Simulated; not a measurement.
# Elastic response of random alloy of the zinc-blende GaP-GaAs line, x = 0.25 (64 atoms): runs compared

Aim: relax random alloy of the zinc-blende GaP-GaAs line, x = 0.25 (64 atoms), then change its volume and shape to read moduli from the stress.

Computed with an electronic-structure code: Kohn-Sham DFT, PBEsol, PAW (set soft_2), plane waves.

### Step 1. The cell as built

The cell holds 64 atoms: 32 Ga, 24 P and 8 As. Cell: a = 11.140 Å, b = 11.140 Å, c = 11.140 Å, α = 90.0°, β = 90.0°, γ = 90.0°. It derives from GaP (zinc-blende GaP-GaAs) and GaAs, repeated 2×2×2. Zinc-blende GaP-GaAs: 64 atoms, 8 of 32 P sites given to As at random, cell and internal coordinates interpolated linearly between the end members (Vegard's rule); not relaxed, displaced by a Gaussian of 0.02 Å. Lattice constants are starting values near those of PBE.

Limits known from the start: Sampling is at Γ alone.

### Step 2. The reference run

The reference is a single point at the end of the relaxation.

Every strained cell starts from the geometry of this run, and its atoms are relaxed with the cell held.

Its input, with most atom lines left out:

```yaml
crystal:
  lattice:
    - [11.00324, 0.0002, -0.00033]
    - [0.0002, 11.00343, -4.0e-05]
    - [-0.00033, -4.0e-05, 11.00277]
  atoms:
    - { symbol: Ga, position: [0.99668, 0.00443, 0.00364] }
    - { symbol: P, position: [0.12512, 0.12744, 0.12507] }
    - { symbol: Ga, position: [6.0e-05, 0.25024, 0.24988] }
    - { symbol: P, position: [0.12611, 0.37406, 0.37287] }
    - { symbol: Ga, position: [0.25331, 0.00446, 0.24677] }
    - { symbol: P, position: [0.37717, 0.1274, 0.37287] }
    - { symbol: Ga, position: [0.24972, 0.25138, 0.00082] }
    [... atom lines 8 to 64 left out ...]
kpoints:
  mp_grid: { grid: [1, 1, 1] }
hamiltonian:
  xc: pbesol
scf:
  occupations: { method: fixed }
output:
  forces: true
  stress: true
  populations: true
  dos:
    method: { smearing: { sigma: 0.15 } }
    de: 0.1
    projected: { site_lists: { As: [As], Ga: [Ga], P: [P] } }
  eigenvalues: true
  write_density: true
  write_potential: true
  volumetric_format: npy
  elf: true
```

```
free energy per atom   : -2751.0365 eV/atom
r.m.s. force component : 0.00086 eV/Å
pressure               : 0.001327 GPa
```

Filled and empty levels are parted by 1.33 eV at Γ alone; the mesh holds the band edges only if they fold onto it, so the gap at this level can be narrower or closed, while semilocal functionals tend to narrow gaps against experiment.

### Step 3. The runs

Each row is one run, on 4 threads of Arm Neoverse V2, shared host. The free energy is the program's total, comparable only between runs with the same functional, potentials and atoms.

```
                                 run  atoms    outcome  ionic steps, all passes  free energy (eV)  time  host memory (GiB)
           Single point at the start     64  converged                        -       -176065.022  13 s                1.7
              Cell and atoms relaxed     64  converged                        5       -176066.336  63 s                1.8
Single point at the relaxed geometry     64  converged                        -       -176066.336  25 s                1.7
                         Volume -3 %     64  converged                        2       -176066.012  30 s                1.7
                         Volume +3 %     64  converged                        2       -176066.045  29 s                1.8
                         Volume -6 %     64  converged                        2       -176064.958  29 s                1.7
                         Volume +6 %     64  converged                        2       -176065.230  30 s                1.8
                        Volume -10 %     64  converged                        2       -176062.204  29 s                1.6
            Stretched by 1 % along x     64  converged                        2       -176066.283  31 s                1.7
           Compressed by 1 % along x     64  converged                        2       -176066.282  31 s                1.7
                Sheared by 2 % in xy     64  converged                        3       -176066.227  50 s                1.7
```

In some runs the program notes that the SCF threshold is loose for the stress.

### Step 4. Pressure against volume

Atoms are relaxed at each volume, in the scaled cell.

```
volume change (%)  volume (Å³/atom)  energy change (meV/atom)  pressure (GPa)  largest move on relaxing (Å)  bonds  gap (eV)
              -10            18.733                     64.58           10.93                          0.00    128                1.11
               -6            19.566                     21.53            5.84                          0.00    128                1.21
               -3            20.190                      5.07            2.68                          0.00    128                1.28
               +0            20.815                      0.00            0.00                             -    128                1.33
               +3            21.439                      4.55           -2.28                          0.00    128                1.12
               +6            22.064                     17.29           -4.21                          0.00    128               0.903
```

### Step 5. Uniaxial strain and shear

Stress (GPa, compression positive) less that of the relaxed cell, atoms relaxed:

```
                   strain      xx      yy      zz      xy  energy change (meV/atom)
 stretched by 1 % along x  -1.288  -0.563  -0.563   0.000                      0.83
compressed by 1 % along x   1.313   0.609   0.609   0.000                      0.85
     sheared by 2 % in xy   0.021   0.021  -0.001  -1.318                      1.72
```

### Step 6. Outcome

The bulk modulus, from the slope of pressure against ln V over the three points nearest the relaxed volume, is 82.7 GPa; a quadratic over all points gives a pressure derivative of about 4.8. The gap goes from 1.11 eV at the smallest volume to 0.903 eV at the largest, not monotonically (lowest 0.903, highest 1.33 eV), on the run's k-points. In the Cartesian axes of the cell, finite differences give C11 = 130, C12 = 58.6, C13 = 58.6 and C66 = 65.9 GPa (the shear of 2 % is the engineering strain, εxy = 0.01). The mean of C11, C12 and C13, which equals the bulk modulus in a cubic or isotropic solid, is 82.4 GPa: it agrees with the bulk modulus within 10 %.

**Limits.** Strains are finite and relaxations stop at the force tolerance of the input, which can leave moduli too stiff; they are those of a static cell at zero temperature. Volumes are changed with the cell's shape held, so in an anisotropic solid the modulus lies over the one under free hydrostatic load. The program notes that the SCF threshold of the relaxations is loose for the stress. The host structure and its lattice constant were typed by rule, without a check against the phase diagram.

The DFT runs together took 6 min of wall time.

[Logs are printed without paths, hosts, clocks, repeated set-up lines and the standing remarks that a program may print on its own settings, such as how far it seeks lower states.]

[Hosts, paths, dates, database ids (printed as entryN), source tags and the programs' standing remarks are cut or masked in the printed files.]
